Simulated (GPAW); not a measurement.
```
! title: V2NOS MXene monolayer in an electric field
! method: GPAW, PAW setups; slab in vacuum (and 2 further levels or steps)
! program: GPAW 26.7.0
! settings of one run: mode pw, cutoff 500 eV, PBE, k mesh (12, 12), fermi-dirac smearing, smearing width 0.05 eV, nbands 160, dipole on, probe 5.8 Å, vac 8 Å, collinear spin, starting moments 0 2 0 2 0 μB
! cost: 10 runs, 3.5 h in all on 1 thread of Intel Xeon Platinum 8375C at 2.90GHz (Ice Lake), shared host (the runs of this entry)
! notes: The relaxation of atoms and cell ran in a fully periodic cell without the dipole layer, so the atoms of this polar layer felt a small spurious field. One magnetic start was tried; another order may lie lower. The layer’s cell and atoms come from the relaxation; spin-orbit coupling and temperature are left out.
! work function, upper and lower face: 6.360 and 5.215 eV
! dipole along the normal: -0.0481 e Å
! induced dipole per field: 0.269 e Å per V/Å
! out-of-plane polarisability per area, α/(ε0 A): 6.43 Å
CELL_PARAMETERS angstrom
2.95760 0.00000 0.00000
-1.47880 2.56136 0.00000
0.00000 0.00000 20.85250
ATOMIC_POSITIONS crystal
S 0.33334 0.66667 0.38365
V 0.66667 0.33333 0.46127
N 0.00000 0.00000 0.51432
V 0.33334 0.66667 0.56910
O 0.66667 0.33333 0.61635
```

[Logs are printed without paths, hosts, clocks, repeated set-up lines and the standing remarks that a program may print on its own settings, such as how far it seeks lower states.]

[Hosts, paths, dates, database ids (printed as entryN), source tags and the programs' standing remarks are cut or masked in the printed files.]
